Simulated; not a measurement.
# From PBE to G0W0: PtSe2/PtSe2 (1T bilayer), part 2 of 2

Aim: the quasiparticle gap of PtSe2/PtSe2 (1T bilayer), starting from PBE.

PBE, then G0W0 on it, plane waves, PAW. Known limits of the many-body steps: not at the basis limit; coarse mesh for a sheet; no spin polarisation; d states lean on the start; no spin-orbit coupling.

So far. Step 2 (The PBE band structure): The gap is indirect, with the least direct gap 0.44 eV higher. Step 3 (G0W0 on the 6×6×1 mesh): The gap on the mesh goes from 0.95 eV to 1.51 eV, a correction of +0.56 eV. Between the two edge states, bare exchange in place of the xc potential would open the gap by 4.79 eV, and correlation takes back 4.24 eV. The start differs from the 0.66 eV found before because this mesh misses an edge.

## (3) G0W0 on the 6×6×1 mesh (continued)

Level of this step: G0W0 on PBE, plane waves, PAW.

How the two edges are built up, in eV (the quasiparticle level is the starting level plus Σx plus Σc less Vxc):

```
 run               edge  start      Σx     Σc     Vxc     Z     QP
G0W0        valence top  -5.23  -19.17   1.42  -17.56  0.72  -5.43
G0W0  conduction bottom  -4.28  -15.35  -2.81  -18.52  0.72  -3.92
```

## (4) Spin-orbit coupling

The many-body steps leave out spin-orbit coupling, so its effect is taken from a two-component run, with twice the bands.

This step: DFT, PBE with spin-orbit coupling, plane waves, PAW.

Input file input.yaml:

```yaml
crystal:
  lattice:
    - [3.7095733006, 0.0, 0.0]
    - [-1.8547866503, 3.2125847155, 0.0]
    - [0.0, 0.0, 39.6]
  atoms:
    - { symbol: Pt, position: [0.0, 0.0, 0.429850082] }
    - { symbol: Se, position: [0.3333333333, 0.6666666667, 0.4631258126] }
    - { symbol: Se, position: [0.6666666667, 0.3333333333, 0.3963541962] }
    - { symbol: Pt, position: [0.3333333333, 0.6666666667, 0.570149918] }
    - { symbol: Se, position: [0.6666666667, 0.3333333333, 0.6036458038] }
    - { symbol: Se, position: [0.0, 0.0, 0.5368741874] }
  periodic: [true, true, false]
kpoints:
  mp_grid: { grid: [6, 6, 1] }
  band_path:
    path:
      - [0.0, 0.0, 0.0]
      - [0.5, 0.0, 0.0]
      - [0.3333333333, 0.3333333333, 0.0]
      - [0.0666666667, 0.0666666667, 0.0]
      - [0.25, 0.0, 0.0]
      - [0.2, 0.0, 0.0]
    npoints: 1
hamiltonian:
  xc: pbe
scf:
  occupations: { method: fermi_dirac, width: 0.02 }
  n_extra_bands: 12
magnetization:
  noncollinear: true
  spin_orbit: true
output:
  eigenvalues: true
```

On the command line:

```
> dft run input.yaml --threads 8 --pin off --max-ram 17510MiB --backend cpu --events-out ev --progress --plain --runs-dir out
```

Numbers of over 12 decimals in the logs are rounded to 6 here.

Log:

```text
[...]
non-collinear run that drives no moment, with spin-orbit: no starting moment large enough to seed its density (crystal.atoms[].spin), no starting occupations that ask for one, no magnetisation constraint and no magnetic field, so the semilocal B_xc is pinned to zero
Crystal: 6 atoms, lattice volume = 471.926 Å³
Basis set: ecut = 420 eV, 9289 PW (Γ)
Bands: 112, of which v1, the nominal top of the filled ones, is band 100 counted from 1 (99 counted from 0)
Symmetry: 12 space group operations + 12 with time reversal
[...]
k-points: 7 of 36
Projection manifold: j_resolved (fully-relativistic pseudo-atomic orbitals)
[...]
SCF iter   1: F=—  HF=-46996.166625 eV  |F-HF|=—  |Δ(HF+E_count)|=         —  Δρ=4.29e-2  dr2=9.25e0  dr2_m=0.00e0 (ungated)  ethr=3.10e-3  |M|=0.00e0 ∫|m|=0.00e0 μB  |m|>n=0.0e0 m-floor=0.0e0 τ_xc=0.0e0  β_m=0.30  ⟨swp⟩=14.7  Hψ=2552  notcnv=0
[...]
spin=Noncollinear: Resta preconditioning applied to the charge; magnetization (m_x, m_y, m_z) channels mix plain (no charge-response kernel on spin).
SCF iter   2: F=—  HF=-46994.599291 eV  |F-HF|=—  |Δ(HF+E_count)|=    1.57e0  Δρ=1.67e-2  dr2=5.05e-1  dr2_m=0.00e0 (ungated)  ethr=3.10e-3  |M|=0.00e0 ∫|m|=0.00e0 μB  |m|>n=0.0e0 m-floor=0.0e0 τ_xc=0.0e0  β_m=0.32  ⟨swp⟩=3.3  Hψ=807  notcnv=0  defer=28
[...]
SCF iter  10: F=-46994.517684 eV  HF=-46994.517684 eV  |F-HF|=2.18e-10  |Δ(HF+E_count)|=   6.56e-7  Δρ=2.50e-6  dr2=7.10e-8  dr2_m=0.00e0 (ungated)  ethr=1.00e-10  |M|=0.00e0 ∫|m|=0.00e0 μB  |m|>n=0.0e0 m-floor=0.0e0 τ_xc=0.0e0  ⟨swp⟩=17.3  Hψ=1588  notcnv=0
SCF 1 converged in 10 iterations: F = -46994.517684 eV  dr2 = 7.10e-8
[...]
SCF converged after 10 iterations
Magnetization: |M| = 0.0000 μB,  M = (+0.0000, +0.0000, +0.0000) μB
Absolute magnetization: 0.0000 μB (∫|m|)
  site 0: m = (+0.0000, +0.0000, +0.0000) μB, |m| = 0.0000 μB  (R = 1.04 Å)
  site 1: m = (+0.0000, +0.0000, +0.0000) μB, |m| = 0.0000 μB  (R = 1.04 Å)
  site 2: m = (+0.0000, +0.0000, +0.0000) μB, |m| = 0.0000 μB  (R = 1.04 Å)
  site 3: m = (+0.0000, +0.0000, +0.0000) μB, |m| = 0.0000 μB  (R = 1.04 Å)
  site 4: m = (+0.0000, +0.0000, +0.0000) μB, |m| = 0.0000 μB  (R = 1.04 Å)
  site 5: m = (+0.0000, +0.0000, +0.0000) μB, |m| = 0.0000 μB  (R = 1.04 Å)
Free energy (F): -46994.517684 eV
[...]
Internal energy: -46994.517684 eV  (E = F + TS)
E sigma→0 (E₀):  -46994.517684 eV
Fermi energy:    -4.710144 eV
[...]
--- Band table (eV; the first three rows and the last of 7) ---
  k-point 0: bands = [... 96 lower, -5.4268, -5.4268, -5.3988, -5.3988, -2.8146, -2.8146, -2.7776, -2.7776, ... 8 higher]
  k-point 1: bands = [... 96 lower, -5.5998, -5.5998, -5.1760, -5.1760, -4.0848, -4.0848, -3.7940, -3.7940, ... 8 higher]
  k-point 2: bands = [... 96 lower, -6.2817, -6.2817, -5.9813, -5.9813, -4.1260, -4.1260, -3.4354, -3.4354, ... 8 higher]
  k-point 6: bands = [... 96 lower, -6.5406, -6.5406, -6.5153, -6.5153, -4.2642, -4.2642, -3.9112, -3.9112, ... 8 higher]
```

Wall time 26 s (8 threads of Arm Neoverse V2, shared host); peak memory 4 GiB; 3.3 min of CPU time.

This step gave:

| Item | Value |
| --- | --- |
| gap | 0.6424 eV |
| valence top at | k = (0.067, 0.067, 0.000) |
| conduction bottom at | k = (0.250, 0.000, 0.000) |
| least direct gap | 1.035 eV |
| cell height | 39.6 Å |
| thickness between outer atoms | 8.209 Å |
| ionisation potential (top face) | 5.091 eV |
| electron affinity (top face) | 4.448 eV |

The gap stands −0.02 eV against PBE.

With spin-orbit coupling the PBE gap goes from 0.660 eV to 0.642 eV, a change of −0.018 eV, read at the same corners and edge points and on the mesh. Added to the G0W0 gap, 1.510 eV, it gives 1.493 eV.

## (5) Results

| Item | Value |
| --- | --- |
| PBE gap | 0.66 eV, indirect |
| G0W0 gap on the mesh | 1.51 eV, from k = (0.000, 0.167, 0.000) to k = (0.333, 0.333, 0.000) |
| with the spin-orbit change | 1.49 eV |
| GW settings | 6×6×1 mesh, 696 empty bands, screening to 75 eV |
| known limits | not at the basis limit; coarse mesh for a sheet; no spin polarisation; d states lean on the start |

The starting gap on the GW mesh lies 0.29 eV above that of the first step, which used other files or more points, so the gap over the zone is lower by roughly that much. The correction moves the gap on the mesh from 0.95 eV to 1.51 eV (+0.56 eV): the valence edge shifts by −0.19 eV and the conduction edge by +0.36 eV on the run's own scale; in a sheet such absolute shifts are far from their band limit. Z is 0.72 and 0.72 at the edges, as usual for well-defined quasiparticles. The GW step took 5.7 min, about 90 times the 3.8 s of the PBE step. The run is at finite bands, cutoff and mesh; with a second rung (331 bands and 41 eV gave 1.44 eV, 746 bands and 75 eV 1.51 eV), a line in one over the bands estimates the limit at 1.57 eV on this mesh. The mesh in the plane is coarse for a sheet; gap and any exciton binding can still move on denser ones. The runs have no spin polarisation. For a closed low-spin shell that is the natural state; where a d or f shell is open it is a constraint, and the gap is then not the crystal's own. With d states at the gap, one-shot GW leans hard on its start.

[Paths, hosts, dates, memory and timing lines, banners, echoed tables and standing remarks are left out of the program output.]

[Logs are printed without paths, hosts, clocks, repeated set-up lines and the standing remarks that a program may print on its own settings, such as how far it seeks lower states.]

[Runs of the session that timed out or met a known fault of the program may be left out.]

[Cells called generated may have been cut or substituted from an entry of the Crystallography Open Database or the Materials Project.]

[Hosts, paths, dates, database ids (printed as entryN), source tags and the programs' standing remarks are cut or masked in the printed files.]
